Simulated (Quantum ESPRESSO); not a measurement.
# 1T-CrSe2, 1 layer: vacuum convergence, part 2 of 3

Wanted: the cheapest sound input for 1T-CrSe2, 1 layer, from a series that sets result against time.

Quantum ESPRESSO 7.5; plane-wave DFT, PBE, SPMS norm-conserving pseudopotentials.

So far. Step 2 (SCF with pw.x: 24 Å of vacuum): The run needed 15 iterations to bring the estimated error under 1e-07 Ry; the largest force on any atom, held or free, is 0.12 eV/Å. The cell keeps a moment of 2.4 μB. Step 3 (Electrostatic potential): Inside the slab this potential holds the local part of the pseudopotentials, which can be repulsive at the nuclei; only its value in the vacuum has a meaning of its own.

## Step 4: Ground state: 18 Å of vacuum

Input file c2.in:

```
&control
  prefix = 'c2'
  outdir = './out'
  pseudo_dir = './pseudo'
  calculation = 'scf'
  tprnfor = .true.
/
&system
  ibrav = 0
  nat = 3
  ntyp = 2
  ecutwfc = 60
  ecutrho = 240
  occupations = 'smearing'
  smearing = 'fd'
  degauss = 0.004
  nspin = 2
  starting_magnetization(2) = 0.5
/
&electrons
  conv_thr = 1e-07
  mixing_beta = 0.4
  electron_maxstep = 120
  mixing_mode = 'local-TF'
/
ATOMIC_SPECIES
  Se  78.9710  34_Se_16_1.9_2.1_pbe_n_v1.0.upf
  Cr  51.9961  24_Cr_14_1.7_2.1_pbe_n_v1.0.upf
CELL_PARAMETERS angstrom
  3.21000000000000 0.00000000000000 0.00000000000000
  -1.60500000000000 2.77994154614805 0.00000000000000
  0.00000000000000 0.00000000000000 21.26872513374863
ATOMIC_POSITIONS crystal
  Se  0.666666666667 0.333333333333 0.423156533521
  Cr  0.000000000000 0.000000000000 0.500000000000
  Se  0.333333333333 0.666666666667 0.576843466479
K_POINTS automatic
  12 12 1 0 0 0
```

Run with:

```sh
OMP_NUM_THREADS=1 mpirun -n 4 pw.x -nk 4 -in c2.in > c2.out
```

The log of the run:

```text
[banner, memory and clock lines left out]
Program PWSCF v.7.5 starts
[...]
Message from routine setup:
[...]
number of electrons       =        46.00
     number of Kohn-Sham states=           28
     kinetic-energy cutoff     =      60.0000  Ry
     charge density cutoff     =     240.0000  Ry
[...]
number of k points=    19  Fermi-Dirac smearing, width (Ry)=  0.0040
[...]
Dense  grid:    80293 G-vectors     FFT dimensions: (  30,  30, 200)
[...]
negative rho (up, down):  1.934E-05 1.924E-05
     Starting wfcs are   28 randomized atomic wfcs
[...]
negative rho (up, down):  8.605E-07 1.212E-06
[...]
estimated scf accuracy    <       0.91951826 Ry
     total magnetization       =     2.36 Bohr mag/cell
     absolute magnetization    =     3.47 Bohr mag/cell
[...]
estimated scf accuracy    <       0.15785444 Ry
     total magnetization       =     2.54 Bohr mag/cell
     absolute magnetization    =     3.74 Bohr mag/cell
[...]
estimated scf accuracy    <       0.05109956 Ry
     total magnetization       =     2.44 Bohr mag/cell
     absolute magnetization    =     3.56 Bohr mag/cell
[...]
estimated scf accuracy    <       0.00383268 Ry
     total magnetization       =     2.33 Bohr mag/cell
     absolute magnetization    =     3.08 Bohr mag/cell
[...]
estimated scf accuracy    <       0.00112563 Ry
     total magnetization       =     2.35 Bohr mag/cell
     absolute magnetization    =     3.02 Bohr mag/cell
[...]
estimated scf accuracy    <       0.00049742 Ry
     total magnetization       =     2.35 Bohr mag/cell
     absolute magnetization    =     2.95 Bohr mag/cell
[...]
estimated scf accuracy    <       0.00026454 Ry
     total magnetization       =     2.35 Bohr mag/cell
     absolute magnetization    =     2.93 Bohr mag/cell
[...]
negative rho (up, down):  6.101E-05 1.002E-04
[...]
estimated scf accuracy    <       0.00014542 Ry
     total magnetization       =     2.35 Bohr mag/cell
     absolute magnetization    =     2.93 Bohr mag/cell
[...]
negative rho (up, down):  5.037E-04 5.706E-04
[...]
estimated scf accuracy    <       0.00011563 Ry
     total magnetization       =     2.35 Bohr mag/cell
     absolute magnetization    =     2.95 Bohr mag/cell
[...]
negative rho (up, down):  2.826E-04 3.006E-04
[...]
estimated scf accuracy    <       0.00002729 Ry
     total magnetization       =     2.35 Bohr mag/cell
     absolute magnetization    =     2.96 Bohr mag/cell
[...]
negative rho (up, down):  1.392E-04 1.468E-04
[...]
estimated scf accuracy    <       0.00000267 Ry
     total magnetization       =     2.35 Bohr mag/cell
     absolute magnetization    =     2.96 Bohr mag/cell
[...]
negative rho (up, down):  6.482E-06 7.632E-06
[...]
estimated scf accuracy    <       0.00000041 Ry
     total magnetization       =     2.35 Bohr mag/cell
     absolute magnetization    =     2.96 Bohr mag/cell
[...]
the Fermi energy is     0.1950 ev
!    total energy              =    -632.48255126 Ry
     estimated scf accuracy    <       0.00000002 Ry
     smearing contrib. (-TS)   =      -0.00191693 Ry
     internal energy E=F+TS    =    -632.48063433 Ry
[...]
one-electron contribution =   -3550.25769885 Ry
     hartree contribution      =    1767.34506610 Ry
     xc contribution           =    -110.64883282 Ry
     ewald contribution        =    1261.08083124 Ry
     total magnetization       =     2.35 Bohr mag/cell
     absolute magnetization    =     2.96 Bohr mag/cell
     convergence has been achieved in  13 iterations
[...]
Total force =     0.006297     Total SCF correction =     0.000136
[...]
```

Wall time 50 s (4 MPI ranks of Arm Neoverse V2, shared host); peak memory 0.66 GiB; 3.3 min of CPU time.

Read from the output:

| Property | Result |
| --- | --- |
| energy at zero smearing | -8605.3505 eV |
| Fermi energy | 0.195 eV |
| absolute magnetization | 2.96 μB |
| site moments | -0.1114, 2.383, -0.1114 μB |

The program's own clock; routines nest. Time by routine:

| routine | wall time (s) | calls |
| --- | --- | --- |
| PWSCF | 49.24 | 1 |
| electrons | 47.31 | 1 |
| c_bands | 36 | 13 |
| cegterg | 31.84 | 130 |
| h_psi | 26.03 | 693 |
| fftw | 24.51 | 21058 |
| vloc_psi | 22.33 | 693 |
| sum_band | 5.4 | 13 |
| mix_rho | 4.24 | 13 |
| ffts | 2.41 | 1236 |
| calbec | 1.98 | 733 |
| add_vuspsi | 1.82 | 693 |
| h_psi:calbec | 1.78 | 693 |
| v_of_rho | 1.57 | 14 |

## Step 5: Potential by pp.x

Input file c2.pot.in:

```
&inputpp
  prefix = 'c2'
  outdir = './out'
  filplot = 'c2.pot.dat'
  plot_num = 11
/
```

Run with:

```sh
OMP_NUM_THREADS=1 mpirun -n 4 pp.x -in c2.pot.in > c2.pot.out
```

It took 0.74 s on 4 MPI ranks; peak memory 0.11 GiB.

Counted from each run's own zero (the Fermi level), the vacuum level differs from the first run's by -0 meV.

## Step 6: Ground state: 14 Å of vacuum

c4.in is the input of step 4 with these lines changed:

```diff
@@ -1,3 +1,3 @@
 &control
-  prefix = 'c2'
+  prefix = 'c4'
   outdir = './out'
@@ -31,7 +31,7 @@
   -1.60500000000000 2.77994154614805 0.00000000000000
-  0.00000000000000 0.00000000000000 21.26872513374863
+  0.00000000000000 0.00000000000000 17.26872513374863
 ATOMIC_POSITIONS crystal
-  Se  0.666666666667 0.333333333333 0.423156533521
+  Se  0.666666666667 0.333333333333 0.405357080258
   Cr  0.000000000000 0.000000000000 0.500000000000
-  Se  0.333333333333 0.666666666667 0.576843466479
+  Se  0.333333333333 0.666666666667 0.594642919742
 K_POINTS automatic
```

Run with:

```sh
OMP_NUM_THREADS=1 mpirun -n 4 pw.x -nk 4 -in c4.in > c4.out
```

The log of the run:

```text
[banner, memory and clock lines left out]
Program PWSCF v.7.5 starts
[...]
Message from routine setup:
[...]
number of electrons       =        46.00
     number of Kohn-Sham states=           28
     kinetic-energy cutoff     =      60.0000  Ry
     charge density cutoff     =     240.0000  Ry
[...]
number of k points=    19  Fermi-Dirac smearing, width (Ry)=  0.0040
[...]
Dense  grid:    65111 G-vectors     FFT dimensions: (  30,  30, 162)
[...]
negative rho (up, down):  1.150E-05 1.142E-05
     Starting wfcs are   28 randomized atomic wfcs
[...]
negative rho (up, down):  6.797E-09 1.048E-08
[...]
estimated scf accuracy    <       0.91981064 Ry
     total magnetization       =     2.36 Bohr mag/cell
     absolute magnetization    =     3.47 Bohr mag/cell
[...]
estimated scf accuracy    <       0.16313941 Ry
     total magnetization       =     2.53 Bohr mag/cell
     absolute magnetization    =     3.73 Bohr mag/cell
[...]
estimated scf accuracy    <       0.04939822 Ry
     total magnetization       =     2.44 Bohr mag/cell
     absolute magnetization    =     3.55 Bohr mag/cell
[...]
estimated scf accuracy    <       0.00359465 Ry
     total magnetization       =     2.33 Bohr mag/cell
     absolute magnetization    =     3.08 Bohr mag/cell
[...]
estimated scf accuracy    <       0.00132927 Ry
     total magnetization       =     2.35 Bohr mag/cell
     absolute magnetization    =     3.03 Bohr mag/cell
[...]
estimated scf accuracy    <       0.00046909 Ry
     total magnetization       =     2.35 Bohr mag/cell
     absolute magnetization    =     2.95 Bohr mag/cell
[...]
estimated scf accuracy    <       0.00033054 Ry
     total magnetization       =     2.36 Bohr mag/cell
     absolute magnetization    =     2.93 Bohr mag/cell
[...]
estimated scf accuracy    <       0.00014513 Ry
     total magnetization       =     2.35 Bohr mag/cell
     absolute magnetization    =     2.93 Bohr mag/cell
[...]
negative rho (up, down):  2.629E-05 5.689E-05
[...]
estimated scf accuracy    <       0.00008114 Ry
     total magnetization       =     2.35 Bohr mag/cell
     absolute magnetization    =     2.96 Bohr mag/cell
[...]
negative rho (up, down):  8.459E-06 1.247E-05
[...]
estimated scf accuracy    <       0.00000475 Ry
     total magnetization       =     2.35 Bohr mag/cell
     absolute magnetization    =     2.96 Bohr mag/cell
[...]
negative rho (up, down):  2.033E-06 4.859E-06
[...]
estimated scf accuracy    <       0.00000424 Ry
     total magnetization       =     2.35 Bohr mag/cell
     absolute magnetization    =     2.96 Bohr mag/cell
[...]
estimated scf accuracy    <       0.00000016 Ry
     total magnetization       =     2.35 Bohr mag/cell
     absolute magnetization    =     2.96 Bohr mag/cell
[...]
the Fermi energy is     1.4123 ev
!    total energy              =    -632.48254803 Ry
     estimated scf accuracy    <       0.00000004 Ry
     smearing contrib. (-TS)   =      -0.00191719 Ry
     internal energy E=F+TS    =    -632.48063084 Ry
[...]
one-electron contribution =   -2566.97416128 Ry
     hartree contribution      =    1277.76217337 Ry
     xc contribution           =    -110.64862364 Ry
     ewald contribution        =     767.37998071 Ry
     total magnetization       =     2.35 Bohr mag/cell
     absolute magnetization    =     2.96 Bohr mag/cell
     convergence has been achieved in  13 iterations
[...]
Total force =     0.006492     Total SCF correction =     0.001603
[...]
```

It took 41 s on 4 MPI ranks; peak memory 0.62 GiB; 2.7 min of CPU time.

Numbers from this step:

* energy at zero smearing: -8605.3504 eV
* Fermi energy: 1.412 eV

The program's own clock; routines nest. Time by routine:

| routine | wall time (s) | calls |
| --- | --- | --- |
| PWSCF | 40.63 | 1 |
| electrons | 38.98 | 1 |
| c_bands | 29.56 | 13 |
| cegterg | 26.33 | 130 |
| h_psi | 21.63 | 614 |
| fftw | 20.69 | 20926 |
| vloc_psi | 18.68 | 614 |
| sum_band | 4.43 | 13 |
| mix_rho | 3.58 | 13 |
| ffts | 2.19 | 1178 |
| calbec | 1.59 | 654 |
| add_vuspsi | 1.45 | 614 |
| h_psi:calbec | 1.42 | 614 |
| v_of_rho | 1.34 | 14 |

## Step 7: Electrostatic potential

Input file c4.pot.in:

```
&inputpp
  prefix = 'c4'
  outdir = './out'
  filplot = 'c4.pot.dat'
  plot_num = 11
/
```

Run with:

```sh
OMP_NUM_THREADS=1 mpirun -n 4 pp.x -in c4.pot.in > c4.pot.out
```

It took 0.71 s on 4 MPI ranks; peak memory 0.11 GiB.

Counted from each run's own zero (the Fermi level), the vacuum level differs from the first run's by -0 meV.

## Step 8: Self-consistent run: 12 Å of vacuum

c6.in is the input of step 6 with these lines changed:

```diff
@@ -1,3 +1,3 @@
 &control
-  prefix = 'c4'
+  prefix = 'c6'
   outdir = './out'
@@ -31,7 +31,7 @@
   -1.60500000000000 2.77994154614805 0.00000000000000
-  0.00000000000000 0.00000000000000 17.26872513374863
+  0.00000000000000 0.00000000000000 15.26872513374863
 ATOMIC_POSITIONS crystal
-  Se  0.666666666667 0.333333333333 0.405357080258
+  Se  0.666666666667 0.333333333333 0.392960116018
   Cr  0.000000000000 0.000000000000 0.500000000000
-  Se  0.333333333333 0.666666666667 0.594642919742
+  Se  0.333333333333 0.666666666667 0.607039883982
 K_POINTS automatic
```

Run with:

```sh
OMP_NUM_THREADS=1 mpirun -n 4 pw.x -nk 4 -in c6.in > c6.out
```

The log of the run:

```text
[banner, memory and clock lines left out]
Program PWSCF v.7.5 starts
[...]
Message from routine setup:
[...]
number of electrons       =        46.00
     number of Kohn-Sham states=           28
     kinetic-energy cutoff     =      60.0000  Ry
     charge density cutoff     =     240.0000  Ry
[...]
number of k points=    19  Fermi-Dirac smearing, width (Ry)=  0.0040
[...]
Dense  grid:    57653 G-vectors     FFT dimensions: (  30,  30, 144)
[...]
negative rho (up, down):  6.671E-06 6.586E-06
     Starting wfcs are   28 randomized atomic wfcs
[...]
negative rho (up, down):  7.026E-05 8.609E-05
[...]
estimated scf accuracy    <       0.91951981 Ry
     total magnetization       =     2.36 Bohr mag/cell
     absolute magnetization    =     3.47 Bohr mag/cell
[...]
estimated scf accuracy    <       0.17107638 Ry
     total magnetization       =     2.51 Bohr mag/cell
     absolute magnetization    =     3.71 Bohr mag/cell
[...]
estimated scf accuracy    <       0.04681757 Ry
     total magnetization       =     2.43 Bohr mag/cell
     absolute magnetization    =     3.53 Bohr mag/cell
[...]
estimated scf accuracy    <       0.00316185 Ry
     total magnetization       =     2.32 Bohr mag/cell
     absolute magnetization    =     3.06 Bohr mag/cell
[...]
estimated scf accuracy    <       0.00173657 Ry
     total magnetization       =     2.35 Bohr mag/cell
     absolute magnetization    =     3.04 Bohr mag/cell
[...]
estimated scf accuracy    <       0.00040752 Ry
     total magnetization       =     2.35 Bohr mag/cell
     absolute magnetization    =     2.95 Bohr mag/cell
[...]
estimated scf accuracy    <       0.00046426 Ry
     total magnetization       =     2.36 Bohr mag/cell
     absolute magnetization    =     2.94 Bohr mag/cell
[...]
estimated scf accuracy    <       0.00010584 Ry
     total magnetization       =     2.35 Bohr mag/cell
     absolute magnetization    =     2.93 Bohr mag/cell
[...]
estimated scf accuracy    <       0.00002346 Ry
     total magnetization       =     2.35 Bohr mag/cell
     absolute magnetization    =     2.95 Bohr mag/cell
[...]
estimated scf accuracy    <       0.00000180 Ry
     total magnetization       =     2.35 Bohr mag/cell
     absolute magnetization    =     2.96 Bohr mag/cell
[...]
estimated scf accuracy    <       0.00000193 Ry
     total magnetization       =     2.35 Bohr mag/cell
     absolute magnetization    =     2.96 Bohr mag/cell
[...]
the Fermi energy is     2.2603 ev
!    total energy              =    -632.48255163 Ry
     estimated scf accuracy    <       0.00000002 Ry
     smearing contrib. (-TS)   =      -0.00191704 Ry
     internal energy E=F+TS    =    -632.48063459 Ry
[...]
one-electron contribution =   -2088.67482989 Ry
     hartree contribution      =    1040.04350352 Ry
     xc contribution           =    -110.64863436 Ry
     ewald contribution        =     526.79932615 Ry
     total magnetization       =     2.35 Bohr mag/cell
     absolute magnetization    =     2.96 Bohr mag/cell
     convergence has been achieved in  12 iterations
[...]
Total force =     0.006656     Total SCF correction =     0.000690
[...]
```

The job ended after 32 s (4 MPI ranks; peak memory 0.52 GiB).

Read from the output:

| Item | Value |
| --- | --- |
| energy at zero smearing | -8605.3505 eV |
| Fermi energy | 2.260 eV |

The program's own clock; routines nest. Time by routine:

| routine | wall time (s) | calls |
| --- | --- | --- |
| PWSCF | 31.76 | 1 |
| electrons | 30.29 | 1 |
| c_bands | 23.4 | 12 |
| cegterg | 20.52 | 120 |
| h_psi | 16.71 | 557 |
| fftw | 15.65 | 19318 |
| vloc_psi | 14.29 | 557 |
| sum_band | 3.37 | 12 |
| mix_rho | 2.41 | 12 |
| ffts | 1.34 | 1037 |
| calbec | 1.32 | 597 |
| add_vuspsi | 1.18 | 557 |
| h_psi:calbec | 1.17 | 557 |
| init_run | 1.08 | 1 |

## Step 9: Electrostatic potential

Input file c6.pot.in:

```
&inputpp
  prefix = 'c6'
  outdir = './out'
  filplot = 'c6.pot.dat'
  plot_num = 11
/
```

Run with:

```sh
OMP_NUM_THREADS=1 mpirun -n 4 pp.x -in c6.pot.in > c6.pot.out
```

The job ended after 0.7 s (4 MPI ranks; peak memory 0.11 GiB; 2.5 s of CPU time).

Read from the output:

| Item | Value |
| --- | --- |
| potential in the middle of the vacuum, over the Fermi level | 5.062 eV |

Counted from each run's own zero (the Fermi level), the vacuum level differs from the first run's by +0 meV.

## Step 10: SCF with pw.x: 10 Å of vacuum

c8.in is the input of step 8 with these lines changed:

```diff
@@ -1,3 +1,3 @@
 &control
-  prefix = 'c6'
+  prefix = 'c8'
   outdir = './out'
@@ -31,7 +31,7 @@
   -1.60500000000000 2.77994154614805 0.00000000000000
-  0.00000000000000 0.00000000000000 15.26872513374863
+  0.00000000000000 0.00000000000000 13.26872513374863
 ATOMIC_POSITIONS crystal
-  Se  0.666666666667 0.333333333333 0.392960116018
+  Se  0.666666666667 0.333333333333 0.376825953481
   Cr  0.000000000000 0.000000000000 0.500000000000
-  Se  0.333333333333 0.666666666667 0.607039883982
+  Se  0.333333333333 0.666666666667 0.623174046519
 K_POINTS automatic
```

Run with:

```sh
OMP_NUM_THREADS=1 mpirun -n 4 pw.x -nk 4 -in c8.in > c8.out
```

The log of the run:

```text
[banner, memory and clock lines left out]
Program PWSCF v.7.5 starts
[...]
Message from routine setup:
[...]
number of electrons       =        46.00
     number of Kohn-Sham states=           28
     kinetic-energy cutoff     =      60.0000  Ry
     charge density cutoff     =     240.0000  Ry
[...]
number of k points=    19  Fermi-Dirac smearing, width (Ry)=  0.0040
[...]
Dense  grid:    50025 G-vectors     FFT dimensions: (  30,  30, 125)
[...]
negative rho (up, down):  6.326E-07 6.049E-07
     Starting wfcs are   28 randomized atomic wfcs
[...]
estimated scf accuracy    <       0.91908886 Ry
     total magnetization       =     2.36 Bohr mag/cell
     absolute magnetization    =     3.47 Bohr mag/cell
[...]
estimated scf accuracy    <       0.17831843 Ry
     total magnetization       =     2.50 Bohr mag/cell
     absolute magnetization    =     3.70 Bohr mag/cell
[...]
estimated scf accuracy    <       0.04493514 Ry
     total magnetization       =     2.43 Bohr mag/cell
     absolute magnetization    =     3.52 Bohr mag/cell
[...]
estimated scf accuracy    <       0.00312668 Ry
     total magnetization       =     2.32 Bohr mag/cell
     absolute magnetization    =     3.05 Bohr mag/cell
[...]
estimated scf accuracy    <       0.00205949 Ry
     total magnetization       =     2.34 Bohr mag/cell
     absolute magnetization    =     3.04 Bohr mag/cell
[...]
estimated scf accuracy    <       0.00042236 Ry
     total magnetization       =     2.35 Bohr mag/cell
     absolute magnetization    =     2.95 Bohr mag/cell
[...]
estimated scf accuracy    <       0.00035910 Ry
     total magnetization       =     2.36 Bohr mag/cell
     absolute magnetization    =     2.94 Bohr mag/cell
[...]
estimated scf accuracy    <       0.00007141 Ry
     total magnetization       =     2.35 Bohr mag/cell
     absolute magnetization    =     2.93 Bohr mag/cell
[...]
estimated scf accuracy    <       0.00000994 Ry
     total magnetization       =     2.35 Bohr mag/cell
     absolute magnetization    =     2.95 Bohr mag/cell
[...]
estimated scf accuracy    <       0.00000066 Ry
     total magnetization       =     2.35 Bohr mag/cell
     absolute magnetization    =     2.95 Bohr mag/cell
[...]
estimated scf accuracy    <       0.00000077 Ry
     total magnetization       =     2.35 Bohr mag/cell
     absolute magnetization    =     2.95 Bohr mag/cell
[...]
the Fermi energy is     3.3644 ev
!    total energy              =    -632.48252035 Ry
     estimated scf accuracy    <          8.0E-09 Ry
     smearing contrib. (-TS)   =      -0.00191719 Ry
     internal energy E=F+TS    =    -632.48060316 Ry
[...]
one-electron contribution =   -1624.64653421 Ry
     hartree contribution      =     809.89586034 Ry
     xc contribution           =    -110.64856777 Ry
     ewald contribution        =     292.91863848 Ry
     total magnetization       =     2.35 Bohr mag/cell
     absolute magnetization    =     2.96 Bohr mag/cell
     convergence has been achieved in  12 iterations
[...]
Total force =     0.006485     Total SCF correction =     0.000193
[...]
```

The job ended after 28 s (4 MPI ranks; peak memory 0.47 GiB; 1.8 min of CPU time).

Numbers from this step:

* free energy: -8605.3631 eV
* energy at zero smearing: -8605.3500 eV
* Fermi energy: 3.364 eV
* site moments: -0.1113, 2.383, -0.1113 μB

The program's own clock; routines nest. Time by routine:

| routine | wall time (s) | calls |
| --- | --- | --- |
| PWSCF | 27.19 | 1 |
| electrons | 25.89 | 1 |
| c_bands | 20.15 | 12 |
| cegterg | 17.51 | 120 |
| h_psi | 14.27 | 499 |
| fftw | 13.39 | 19170 |
| vloc_psi | 12.21 | 499 |
| sum_band | 2.87 | 12 |
| mix_rho | 1.9 | 12 |
| calbec | 1.13 | 539 |
| ffts | 1.08 | 913 |
| h_psi:calbec | 1 | 499 |
| add_vuspsi | 1 | 499 |
| init_run | 0.95 | 1 |

## Step 11: Potential by pp.x

Input file c8.pot.in:

```
&inputpp
  prefix = 'c8'
  outdir = './out'
  filplot = 'c8.pot.dat'
  plot_num = 11
/
```

Run with:

```sh
OMP_NUM_THREADS=1 mpirun -n 4 pp.x -in c8.pot.in > c8.pot.out
```

Elapsed: 0.69 s, on 4 MPI ranks; peak memory 0.11 GiB; 2.5 s of CPU time.

Numbers from this step:

| Item | Value |
| --- | --- |
| potential in the middle of the vacuum, over the Fermi level | 5.061 eV |

Counted from each run's own zero (the Fermi level), the vacuum level differs from the first run's by -1 meV.

(Part 2 of 3 ends here.)

[Logs are printed without paths, hosts, clocks, repeated set-up lines and the standing remarks that a program may print on its own settings, such as how far it seeks lower states.]

[Hosts, paths, dates, database ids (printed as entryN), source tags and the programs' standing remarks are cut or masked in the printed files.]

[Maps of the electrostatic potential energy from the unnamed code leave out the sawtooth potential of an applied field or a dipole correction, so their vacuum need not be flat; planar profiles and work functions include it.]
